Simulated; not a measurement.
```cif
data_yti2al2
_symmetry_space_group_name_H-M 'P-3m1'
_symmetry_Int_Tables_number 164
_cell_length_a 4.7227
_cell_length_b 4.7227
_cell_length_c 5.4881
_cell_angle_alpha 90.000
_cell_angle_beta 90.000
_cell_angle_gamma 120.000
_cell_volume 106.00
loop_
_atom_site_label
_atom_site_type_symbol
_atom_site_symmetry_multiplicity
_atom_site_Wyckoff_symbol
_atom_site_fract_x
_atom_site_fract_y
_atom_site_fract_z
_atom_site_occupancy
Y1 Y 1 a 0.00000 0.00000 0.00000 1
Ti1 Ti 2 d 0.66667 0.33333 0.64043 1
Al1 Al 2 d 0.66667 0.33333 0.17153 1
_calc_subject 'YTi2Al2, from a guessed structure to a relaxed one'
_calc_method 'DFT, PBE, plane-wave PAW, files of the set soft_1, scalar-relativistic, no spin, cell and ions relaxed at zero pressure; PAW set soft_1 (and 1 further level or step)'
_calc_program 'unnamed code'
_calc_settings_of_one_run 'cutoff 420 eV, 7×7×4 k-mesh, Fermi-Dirac occupations, smearing width 0.05 eV, PAW set soft 1'
_calc_cost '2 runs, 22 s in all on 4 threads of Arm Neoverse V2, shared host (the runs of this entry)'
_calc_notes 'Bands cross the Fermi level, so it is a metal or semimetal at this level. The electron count is odd, which forces that without spin polarisation or a larger cell. The runs have no spin, and magnetism wasn’t tested.'
_calc_space_group_relaxed 'P-3m1'
_calc_conventional_cell 'a = 4.723, b = 4.723, c = 5.488 Å; α = 90.0°, β = 90.0°, γ = 120.0°'
_calc_volume_per_atom '21.20 Å³ (guess 19.89)'
```

[Logs are printed without paths, hosts, clocks, repeated set-up lines and the standing remarks that a program may print on its own settings, such as how far it seeks lower states.]

[Hosts, paths, dates, database ids (printed as entryN), source tags and the programs' standing remarks are cut or masked in the printed files.]
